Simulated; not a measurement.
# Sr on Ta(100): change of the work function, part 2 of 4

Wanted: Δφ(θ) for Sr/Ta(100), starting from the bridge site.

Plane-wave DFT, PBE, built-in PAW (the session's first sound run).

So far, work function, upper face (eV): step 2 (the clean slab) 3.77.

## (3) The covered slab, coverage 0.25 ML

System of this step: Sr/Ta(100). The cell holds 21 atoms: 20 Ta and 1 Sr. Its edges and angles: a = 6.620 Å, b = 6.620 Å, c = 27.912 Å, α = 90.0°, β = 90.0°, γ = 90.0°. Vacuum lies along c.

The clean slab as it ended is repeated in the plane and the adsorbate is set on one face; the cell's size fixes the coverage, and the k-mesh shrinks with it to keep the sampling density about even. Adsorbate and upper layers relax, since the dipole depends on the height.

File input.yaml:

```yaml
crystal:
  lattice:
    - [6.62, 0.0, 0.0]
    - [0.0, 6.62, 0.0]
    - [0.0, 0.0, 27.9119892209]
  atoms:
    - { symbol: Ta, position: [0.0, 0.0, 0.322442085] }
    - { symbol: Ta, position: [0.25, 0.25, 0.3817356017] }
    - { symbol: Ta, position: [0.0, 0.0, 0.4415009425] }
    - { symbol: Ta, position: [0.25, 0.25, 0.502022248] }
    - { symbol: Ta, position: [0.0, 0.0, 0.5537137471] }
    - { symbol: Ta, position: [0.0, 0.5, 0.322442085] }
    - { symbol: Ta, position: [0.25, 0.75, 0.3817356017] }
    - { symbol: Ta, position: [0.0, 0.5, 0.4415009425] }
    - { symbol: Ta, position: [0.25, 0.75, 0.502022248] }
    - { symbol: Ta, position: [0.0, 0.5, 0.5537137471] }
    - { symbol: Ta, position: [0.5, 0.0, 0.322442085] }
    - { symbol: Ta, position: [0.75, 0.25, 0.3817356017] }
    - { symbol: Ta, position: [0.5, 0.0, 0.4415009425] }
    - { symbol: Ta, position: [0.75, 0.25, 0.502022248] }
    - { symbol: Ta, position: [0.5, 0.0, 0.5537137471] }
    - { symbol: Ta, position: [0.5, 0.5, 0.322442085] }
    - { symbol: Ta, position: [0.75, 0.75, 0.3817356017] }
    - { symbol: Ta, position: [0.5, 0.5, 0.4415009425] }
    - { symbol: Ta, position: [0.75, 0.75, 0.502022248] }
    - { symbol: Ta, position: [0.5, 0.5, 0.5537137471] }
    - { symbol: Sr, position: [0.25, 0.0, 0.677557915] }
kpoints:
  mp_grid: { grid: [5, 5, 1] }
hamiltonian:
  xc: pbe
scf:
  occupations: { method: fermi_dirac, width: 0.1 }
  convergence: { dr2_threshold: 1.0e-08 }
efield:
  axis: 3
  dipole_correction: true
  ramp_position: 0.97
  ramp_width: 0.06
relax:
  f_tol: 0.02
  max_steps: 60
  constraints: [{ sites: [0, 1, 5, 6, 10, 11, 15, 16] }]
output:
  bader: true
  dos: { projected: true, e_range: [-8, 4] }
  write_potential: true
  write_density: true
  volumetric_format: npy
  elf: true
```

Command:

```console
$ dft run input.yaml --threads 4 --pin off --max-ram 12288MiB --backend cpu --events-out ev --progress --plain --runs-dir out
```

Numbers of over 12 decimals in the logs are rounded to 6 here.

Log:

```text
[...]
Crystal: 21 atoms, lattice volume = 1223.226 Å³
Basis set: ecut = 420 eV, 23853 PW (Γ), exchange–correlation on 90×90×384 points (8 copies of the dense FFT grid, shifted against one another)
Bands: 162, of which v1, the nominal top of the filled ones, is band 135 counted from 1 (134 counted from 0)
Symmetry: 4 space group operations
[...]
k-points: 9 of 25
[...]
SCF iter   1: F=—  HF=-202175.823393 eV  |F-HF|=—  |Δ(HF+E_count)|=         —  Δρ=7.16e-3  dr2=2.10e1  ethr=1.77e-3  p=0.764 e·Å  D=1.13e-1 V/Å  ΔV_dip=-3.16 eV  dr2_dipole=1.77e1  V_vac-E_F(+/−)=1.00/4.16 eV  ⟨swp⟩=16.8  Hψ=8701  notcnv=0
[...]
SCF iter  12: F=-202174.960638 eV  HF=-202174.960638 eV  |F-HF|=2.21e-9  |Δ(HF+E_count)|=   9.40e-9  Δρ=2.62e-7  dr2=3.47e-9  ethr=3.70e-12  p=0.363 e·Å  D=5.37e-2 V/Å  ΔV_dip=-1.50 eV  dr2_dipole=9.00e-10  V_vac-E_F(+/−)=2.47/3.97 eV  ⟨swp⟩=13.9  Hψ=11588  notcnv=0
SCF 1 converged in 12 iterations: F = -202174.960638 eV  dr2 = 3.47e-9
[...]
relax step   1: F+E_penalty+E_count = -202174.96063836 eV  Δ(F+E_penalty+E_count) = +0.000e0 eV  max|allowed force component| = 7.358e-1 eV/Å  Δτ_max = 0.0000 Å  (12 SCF iters, accepted)
[...]
SCF iter   9: F=-202175.032751 eV  HF=-202175.032751 eV  |F-HF|=3.11e-9  |Δ(HF+E_count)|=   2.13e-8  Δρ=4.63e-7  dr2=7.53e-9  ethr=3.70e-12  p=0.378 e·Å  D=5.59e-2 V/Å  ΔV_dip=-1.56 eV  dr2_dipole=7.81e-11  V_vac-E_F(+/−)=2.40/3.96 eV  ⟨swp⟩=13.3  Hψ=12227  notcnv=0
SCF 2 converged in 9 iterations: F = -202175.032751 eV  dr2 = 7.53e-9
relax step   2: F+E_penalty+E_count = -202175.03275149 eV  Δ(F+E_penalty+E_count) = -7.211e-2 eV  max|allowed force component| = 7.171e-1 eV/Å  Δτ_max = 0.1583 Å  (9 SCF iters, accepted)
SCF iter   1: F=—  HF=-202175.212226 eV  |F-HF|=—  |Δ(HF+E_count)|=         —  Δρ=2.51e-3  dr2=6.50e-1  ethr=1.33e-3  p=0.378 e·Å  D=5.59e-2 V/Å  ΔV_dip=-1.56 eV  dr2_dipole=4.95e-2  V_vac-E_F(+/−)=2.42/3.97 eV  ⟨swp⟩=6.3  Hψ=3527  notcnv=1
[...]
SCF iter  10: F=-202175.186850 eV  HF=-202175.186850 eV  |F-HF|=1.02e-9  |Δ(HF+E_count)|=   4.77e-9  Δρ=2.02e-7  dr2=1.57e-9  ethr=3.70e-12  p=0.398 e·Å  D=5.88e-2 V/Å  ΔV_dip=-1.64 eV  dr2_dipole=2.45e-10  V_vac-E_F(+/−)=2.33/3.97 eV  ⟨swp⟩=10.1  Hψ=10082  notcnv=0
SCF 3 converged in 10 iterations: F = -202175.186850 eV  dr2 = 1.57e-9
relax step   3: F+E_penalty+E_count = -202175.18685024 eV  Δ(F+E_penalty+E_count) = -1.541e-1 eV  max|allowed force component| = 4.802e-1 eV/Å  Δτ_max = 0.1937 Å  (10 SCF iters, accepted)
[...]
relax step   4: F+E_penalty+E_count = -202175.26122356 eV  Δ(F+E_penalty+E_count) = -7.437e-2 eV  max|allowed force component| = 1.983e-1 eV/Å  Δτ_max = 0.1922 Å  (9 SCF iters, accepted)
[...]
relax step   5: F+E_penalty+E_count = -202175.31456191 eV  Δ(F+E_penalty+E_count) = -5.334e-2 eV  max|allowed force component| = 2.722e-1 eV/Å  Δτ_max = 0.1982 Å  (10 SCF iters, accepted)
[...]
relax step   6: F+E_penalty+E_count = -202175.34548904 eV  Δ(F+E_penalty+E_count) = -3.093e-2 eV  max|allowed force component| = 8.478e-2 eV/Å  Δτ_max = 0.1964 Å  (10 SCF iters, accepted)
[...]
relax step   7: F+E_penalty+E_count = -202175.35137294 eV  Δ(F+E_penalty+E_count) = -5.884e-3 eV  max|allowed force component| = 4.121e-2 eV/Å  Δτ_max = 0.0489 Å  (9 SCF iters, accepted)
[...]
relax step   8: F+E_penalty+E_count = -202175.34779474 eV  Δ(F+E_penalty+E_count) = +3.578e-3 eV  max|allowed force component| = 9.644e-2 eV/Å  Δτ_max = 0.0305 Å  (9 SCF iters, rejected (line search))
SCF iter   1: F=—  HF=-202175.356429 eV  |F-HF|=—  |Δ(HF+E_count)|=         —  Δρ=1.03e-3  dr2=1.04e-1  ethr=3.22e-4  p=0.424 e·Å  D=6.28e-2 V/Å  ΔV_dip=-1.75 eV  dr2_dipole=1.65e-2  V_vac-E_F(+/−)=2.22/3.97 eV  ⟨swp⟩=2.6  Hψ=2238  notcnv=0
[...]
SCF iter   9: F=-202175.352167 eV  HF=-202175.352167 eV  |F-HF|=2.91e-10  |Δ(HF+E_count)|=   8.12e-9  Δρ=2.29e-7  dr2=1.58e-9  ethr=3.70e-12  p=0.424 e·Å  D=6.27e-2 V/Å  ΔV_dip=-1.75 eV  dr2_dipole=2.06e-10  V_vac-E_F(+/−)=2.22/3.97 eV  ⟨swp⟩=12.0  Hψ=10999  notcnv=0
SCF 9 converged in 9 iterations: F = -202175.352167 eV  dr2 = 1.58e-9
relax step   9: F+E_penalty+E_count = -202175.35216727 eV  Δ(F+E_penalty+E_count) = -7.943e-4 eV  max|allowed force component| = 9.211e-3 eV/Å  Δτ_max = 0.0062 Å  (9 SCF iters, accepted)
NSCF: frozen V_eff on 9 k-points
[...]
SCF converged after 9 iterations
Free energy (F): -202175.352167 eV
[...]
Internal energy: -202174.623367 eV  (E = F + TS)
E sigma→0 (E₀):  -202174.987767 eV
Entropy (-TS):   -0.728800 eV (-34.705 meV/atom)
Fermi energy:    3.885068 eV
Dipole field:    D = 0.062714 V/Å  (p = 0.423943 e·Å, saw-weighted, corrected)
Work function:   Φ+ = 2.2154 eV   Φ− = 3.9658 eV
[...]
--- Forces (eV/Å), atoms counted from 1 ---
  atom   1  Ta     0.00650532     0.00000000     1.38820198
  atom   2  Ta    -0.00000000    -0.03430554    -1.41002885
  atom   3  Ta    -0.00708972     0.00000000    -0.00638144
  atom   4  Ta    -0.00000000    -0.00584568    -0.00267728
  atom   5  Ta     0.00216938     0.00000000    -0.00562635
  atom   6  Ta    -0.03862147     0.00000000     1.38690672
  atom   7  Ta    -0.00000000     0.03430554    -1.41002885
  atom   8  Ta    -0.00846321     0.00000000     0.00175310
  atom   9  Ta     0.00000000     0.00584568    -0.00267728
  atom  10  Ta    -0.00582328     0.00000000     0.00234653
  atom  11  Ta    -0.00650532     0.00000000     1.38820198
  atom  12  Ta    -0.00000000     0.06104860    -1.35808374
  atom  13  Ta     0.00708972     0.00000000    -0.00638144
  atom  14  Ta     0.00000000    -0.00921084     0.00365578
  atom  15  Ta    -0.00216938     0.00000000    -0.00562635
  atom  16  Ta     0.03862147     0.00000000     1.38690672
  atom  17  Ta    -0.00000000    -0.06104860    -1.35808374
  atom  18  Ta     0.00846321     0.00000000     0.00175310
  atom  19  Ta    -0.00000000     0.00921084     0.00365578
  atom  20  Ta     0.00582328     0.00000000     0.00234653
  atom  21  Sr    -0.00000000     0.00000000    -0.00015331
  max |Σ_I F_I| component: 2.04e-5 eV/Å
--- Band table (eV; the first three rows and the last of 9) ---
  k-point 0: bands = [... 131 lower, 3.7941, 3.8166, 4.2209, 4.2471, 4.3253, 4.3424, 4.4981, 4.5202, ... 23 higher]
  k-point 1: bands = [... 131 lower, 3.7846, 3.8124, 3.9386, 4.0972, 4.1081, 4.1791, 4.2960, 4.4186, ... 23 higher]
  k-point 2: bands = [... 131 lower, 3.6085, 3.6894, 3.7591, 3.9143, 3.9833, 4.0907, 4.1224, 4.1889, ... 23 higher]
  k-point 8: bands = [... 131 lower, 3.1334, 3.1653, 3.2188, 3.3960, 3.6093, 3.7820, 3.9794, 4.1020, ... 23 higher]
--- Relaxed structure (9 steps of the walk, 8 accepted, 0 SCFs on fresh bases) ---
  F+E_penalty+E_count = -202175.35216727 eV   max|allowed force component| = 9.211e-3 eV/Å
  atoms:
    - { symbol: Ta, position: [0.0, 0.0, 0.322442085] }
    - { symbol: Ta, position: [0.25, 0.25, 0.381736] }
    - { symbol: Ta, position: [0.00377081, 0.0, 0.440954] }
    - { symbol: Ta, position: [0.25, 0.249245, 0.504922] }
    - { symbol: Ta, position: [-0.028772, 0.0, 0.552198] }
    - { symbol: Ta, position: [0.0, 0.5, 0.322442085] }
    - { symbol: Ta, position: [0.25, 0.750000, 0.381736] }
    - { symbol: Ta, position: [0.00608024, 0.5, 0.441368] }
    - { symbol: Ta, position: [0.25, 0.750755, 0.504922] }
    - { symbol: Ta, position: [-0.00715501, 0.5, 0.556127] }
    - { symbol: Ta, position: [0.5, 0.0, 0.322442085] }
    - { symbol: Ta, position: [0.750000, 0.25, 0.381736] }
    - { symbol: Ta, position: [0.496229, 0.0, 0.440954] }
    - { symbol: Ta, position: [0.750000, 0.256401, 0.499113] }
    - { symbol: Ta, position: [0.528772, 0.0, 0.552198] }
    - { symbol: Ta, position: [0.5, 0.5, 0.322442085] }
    - { symbol: Ta, position: [0.750000, 0.750000, 0.381736] }
    - { symbol: Ta, position: [0.493920, 0.5, 0.441368] }
    - { symbol: Ta, position: [0.750000, 0.743599, 0.499113] }
    - { symbol: Ta, position: [0.507155, 0.5, 0.556127] }
    - { symbol: Sr, position: [0.25, 0.0, 0.645725] }
--- Bader charges: 21 sites ---
  site symbol  charge [e]  shift [e]
     0     Ta     -0.1264     0.0000
     1     Ta      0.0477     0.0000
     2     Ta      0.1545     0.0000
     3     Ta      0.0302     0.0000
     4     Ta     -0.4450     0.0000
     5     Ta     -0.1251     0.0000
     6     Ta      0.0477     0.0000
     7     Ta      0.1374     0.0000
     8     Ta      0.0302     0.0000
     9     Ta     -0.1889     0.0000
    10     Ta     -0.1264     0.0000
    11     Ta      0.0777     0.0000
    12     Ta      0.1545     0.0000
    13     Ta     -0.0010     0.0000
    14     Ta     -0.4450     0.0000
    15     Ta     -0.1251     0.0000
    16     Ta      0.0778     0.0000
    17     Ta      0.1374     0.0000
    18     Ta     -0.0010     0.0000
    19     Ta     -0.1889     0.0000
    20     Sr      0.8779     0.0000
  estimated error of the sums over rays = 1.1e-3 e
```

It took 12 min on 4 threads of Arm Neoverse V1, shared host; peak memory 4.5 GiB.

The steps of the relaxation:

```csv
step,energy less that of the first step (eV),largest force component (eV/Å)
1,0.0000,0.7358
2,-0.0721,0.7171
3,-0.2262,0.4802
4,-0.3006,0.1983
5,-0.3539,0.2722
6,-0.3849,0.0848
7,-0.3907,0.0412
8,-0.3872,0.0964
9,-0.3915,0.0092
```

Relaxation step 8 was tried and not accepted.

The run keeps the 4 symmetry operations that it works with, so distortions that break them were not tested.

The atoms that moved most (Å):

```csv
atom,dx,dy,dz,length
Sr21,0.000,0.000,-0.889,0.889
Ta5,-0.190,0.000,-0.042,0.195
Ta15,0.190,0.000,-0.042,0.195
Ta14,0.000,0.042,-0.081,0.092
Ta19,0.000,-0.042,-0.081,0.092
Ta20,0.047,0.000,0.067,0.082
Ta10,-0.047,0.000,0.067,0.082
Ta9,0.000,0.005,0.081,0.081
```

The relaxed structure:

```
Ta Sr
1.0
     6.62000    0.00000    0.00000
     0.00000    6.62000    0.00000
     0.00000    0.00000   27.91199
Ta Sr
20 1
Direct
  0.00000 0.00000 0.32244
  0.25000 0.25000 0.38174
  0.00377 0.00000 0.44095
  0.25000 0.24925 0.50492
  0.97123 0.00000 0.55220
  0.00000 0.50000 0.32244
  0.25000 0.75000 0.38174
  0.00608 0.50000 0.44137
  0.25000 0.75075 0.50492
  0.99284 0.50000 0.55613
  0.50000 0.00000 0.32244
  0.75000 0.25000 0.38174
  0.49623 0.00000 0.44095
  0.75000 0.25640 0.49911
  0.52877 0.00000 0.55220
  0.50000 0.50000 0.32244
  0.75000 0.75000 0.38174
  0.49392 0.50000 0.44137
  0.75000 0.74360 0.49911
  0.50716 0.50000 0.55613
  0.25000 0.00000 0.64573
```

This step gave:

```
energy at zero smearing        : -202174.9878 eV
work function, upper face      : 2.215 eV
work function, lower face      : 3.966 eV
dipole along the normal        : 0.4239 e·Å
step between the vacuum levels : -1.750 eV
```

Running mean over 1.655 Å of the planar mean; the ramp of the sawtooth is left out. The electron's electrostatic potential energy less the Fermi level by z:

```csv
z (Å),electron's electrostatic potential energy less the Fermi level (eV)
4,3.96
5,3.95
6,3.84
7,2.98
8,-2.61
9,-9.79
10,-10.2
11,-10.1
12,-10.1
13,-9.80
14,-10.6
15,-11.8
16,-7.00
17,-0.370
18,-1.37
19,0.379
20,1.90
21,2.15
22,2.20
23,2.21
24,2.22
```

The density of states has structure finer than the step of the table below, so its rows give means over 0.25 eV, whole bins alone (the curve runs from -8 to 1.65 eV). Peaks (eV: height): -2.770: 60.3, -1.620: 38.1, -1.410: 39.2, -1.320: 54.9, -1.170: 52.5, -0.360: 52.7, 0.390: 57.1.

Density of states against energy, zero at the Fermi level; means over each step:

energy (eV), density of states (states/eV a cell) and a bar:
```
    -7.75        0.0 
    -7.50        0.4 
    -7.25        1.3 #
    -7.00        1.2 #
    -6.75        2.0 #
    -6.50        1.5 #
    -6.25        0.9 #
    -6.00        1.6 #
    -5.75        4.7 ###
    -5.50        2.2 #
    -5.25        4.0 ###
    -5.00        1.8 #
    -4.75        7.3 #####
    -4.50        4.1 ###
    -4.25        8.6 ######
    -4.00       12.9 #########
    -3.75       15.6 ###########
    -3.50       14.8 ##########
    -3.25       19.4 #############
    -3.00       21.0 ##############
    -2.75       20.6 ##############
    -2.50       19.7 #############
    -2.25       11.6 ########
    -2.00       13.8 #########
    -1.75       25.3 #################
    -1.50       31.6 #####################
    -1.25       44.4 ##############################
    -1.00       31.3 #####################
    -0.75       26.1 ##################
    -0.50       25.0 #################
    -0.25       24.5 #################
     0.00       18.5 #############
     0.25       23.6 ################
     0.50       34.7 #######################
     0.75       26.6 ##################
     1.00       22.0 ###############
     1.25       18.9 #############
     1.50       22.9 ###############
```

Projected DOS per atom over height of the atomic layer and energy from the Fermi level. Layers: Ta4 Ta4 Ta4 Ta4 Ta4 Sr from below.

Ten even steps from '_' (0.00 states/eV) to '@' (2.74 states/eV), each cell a mean:
```
==..::..==..
==......++..
@@--::::##..
++::::::==..
++------==..
++--==--==__
##++##++%%--
++====++++__
::::..::::__
::--::--::__
====--==--__
::::------__
..::--::::__
....::....__
__......____
____________
____________
____________
____________
____________
____________
____________
```
Columns: height of the atomic layer (Å) from 9 to 18.0 (not evenly spaced); rows upwards: energy from the Fermi level (eV) from -7.96 to 1.65.

Electrostatic potential energy in the ca plane at fractional y = 0.000, with atoms of Ta and Sr within 0.2 Å of it. With pseudopotentials it is smooth inside the atoms' cores, unlike the true potential.

Ten even steps from '0' (-74 eV) to '9' (7 eV), each cell a mean:
```
00479997410479985100479999999999999999999999
44689998654689996323689999999999999999999999
77899999888899998766899999999999999999999999
99999999999999999988999999999999999999999999
99999999999999999999999999999999999999999999
88999999988999999877899999999999999999999999
66799999766789997545789999999999999999999999
22589997522579986201589999999999999999999999
00379997300369985100479999999999999999999999
00479997300379996423689999999999999999999999
44689998644689998766899887789999999999999999
77899999877899999989999742268999999999999999
99999999999999999999998610027899999999999999
99999999999999999999998500027899999999999999
88999999988999999999998720048999999999999999
66799998766789999878899875678999999999999999
22589997522479997545789988889999999999999999
00379996300369986201589999999999999999999999
```
Columns run along c (16.0 Å, from fractional 0.31 to 0.89 of the cell; values clipped at the 3rd and 97th percentile), rows up along a (6.6 Å). Atoms in or near the plane, at fractional coordinates: Ta at (0.32, 0.00), Ta at (0.44, 0.00), Ta at (0.55, 0.97), Ta at (0.32, 0.50), Ta at (0.44, 0.50), Ta at (0.55, 0.53), Sr at (0.65, 0.25).

Valence density in the ca plane at fractional y = 0.000, with atoms of Ta and Sr within 0.2 Å of it. It is the smooth field of the valence electrons, not physical close to the nuclei.

Ten even steps from '0' (0.0 e/Å³) to '9' (4.3 e/Å³), each cell a mean:
```
99610001699720014989610000000000000000000000
65210000255210002798300000000000000000000000
11000000011000001232100000000000000000000000
00000000000000000000000000000000000000000000
00000000000000000000000000000000000000000000
00000000000000000111000000000000000000000000
33100000123100001465200000000000000000000000
98410001588510013999510000000000000000000000
89720002799820014989610000000000000000000000
99610002799720002797300000000000000000000000
65210001366310001232100001100000000000000000
11000000111000000000000134420000000000000000
00000000000000000000000255541000000000000000
00000000000000000000000254541000000000000000
00000000000000000000000145530000000000000000
33100000133100000111000012210000000000000000
98410001599510001465200000000000000000000000
89720002799820003999510000000000000000000000
```
Columns run along c (16.0 Å, from fractional 0.31 to 0.89 of the cell), rows up along a (6.6 Å). Atoms in or near the plane, at fractional coordinates: Ta at (0.32, 0.00), Ta at (0.44, 0.00), Ta at (0.55, 0.97), Ta at (0.32, 0.50), Ta at (0.44, 0.50), Ta at (0.55, 0.53), Sr at (0.65, 0.25).

ELF in the ca plane at fractional y = 0.000, with atoms of Ta and Sr within 0.2 Å of it. It is the smooth field of the valence electrons, not physical close to the nuclei.

Values, 10 rows by 16 columns, each cell a mean:
```
0.56 0.38 0.33 0.58 0.39 0.37 0.47 0.50 0.34 0.27 0.18 0.19 0.10 0.02 0.00 0.00
0.32 0.47 0.43 0.27 0.34 0.44 0.38 0.26 0.29 0.32 0.16 0.06 0.02 0.00 0.00 0.00
0.45 0.50 0.49 0.39 0.43 0.48 0.38 0.26 0.30 0.26 0.12 0.03 0.01 0.00 0.00 0.00
0.40 0.44 0.39 0.36 0.32 0.41 0.47 0.34 0.29 0.34 0.19 0.09 0.03 0.01 0.00 0.00
0.47 0.38 0.32 0.49 0.41 0.35 0.42 0.51 0.33 0.19 0.15 0.24 0.16 0.04 0.00 0.00
0.56 0.38 0.32 0.56 0.40 0.39 0.55 0.39 0.21 0.34 0.12 0.28 0.43 0.15 0.02 0.00
0.32 0.46 0.43 0.29 0.35 0.51 0.35 0.19 0.47 0.76 0.42 0.23 0.59 0.30 0.04 0.00
0.45 0.49 0.50 0.37 0.45 0.44 0.54 0.29 0.58 0.41 0.54 0.21 0.62 0.35 0.05 0.00
0.40 0.43 0.38 0.39 0.33 0.50 0.33 0.19 0.37 0.77 0.33 0.25 0.56 0.26 0.03 0.00
0.47 0.38 0.32 0.46 0.41 0.35 0.55 0.47 0.23 0.18 0.09 0.29 0.35 0.11 0.01 0.00
```
Columns run along c (16.0 Å, from fractional 0.31 to 0.89 of the cell), rows up along a (6.6 Å). Atoms in or near the plane, at fractional coordinates: Ta at (0.32, 0.00), Ta at (0.44, 0.00), Ta at (0.55, 0.97), Ta at (0.32, 0.50), Ta at (0.44, 0.50), Ta at (0.55, 0.53), Sr at (0.65, 0.25).

The relaxation took 9 steps and lowered the energy by 0.39 eV; the largest force on the free atoms ends at 0.0092 eV/Å.

By hand: a sheet of dipoles makes a step −p/(ε₀A) in the electron's potential. With e/ε₀ = 180.95 V·Å, p = 0.4239 e·Å and A = 43.82 Å², that is −180.95 × (0.4239) / 43.82 = -1.750 eV, and the two vacuum levels of the run differ by -1.750 eV.

The covered face has 2.22 eV, -1.55 eV against the clean one; the bare back face has moved by +0.00 eV, a measure of how thin the slab is.

(Part 2 of 4 ends here.)

[Logs are printed without paths, hosts, clocks, repeated set-up lines and the standing remarks that a program may print on its own settings, such as how far it seeks lower states.]

[Hosts, paths, dates, database ids (printed as entryN), source tags and the programs' standing remarks are cut or masked in the printed files.]

[Maps of the electrostatic potential energy from the program leave out the sawtooth potential of an applied field or a dipole correction, so their vacuum need not be flat; planar profiles and work functions include it.]

[The density of states shown here was stored with 400 of the rows of the run's finer table, so its peaks can read low, often by over a quarter, or be missed, and its means over a window can be off by a tenth or more.]
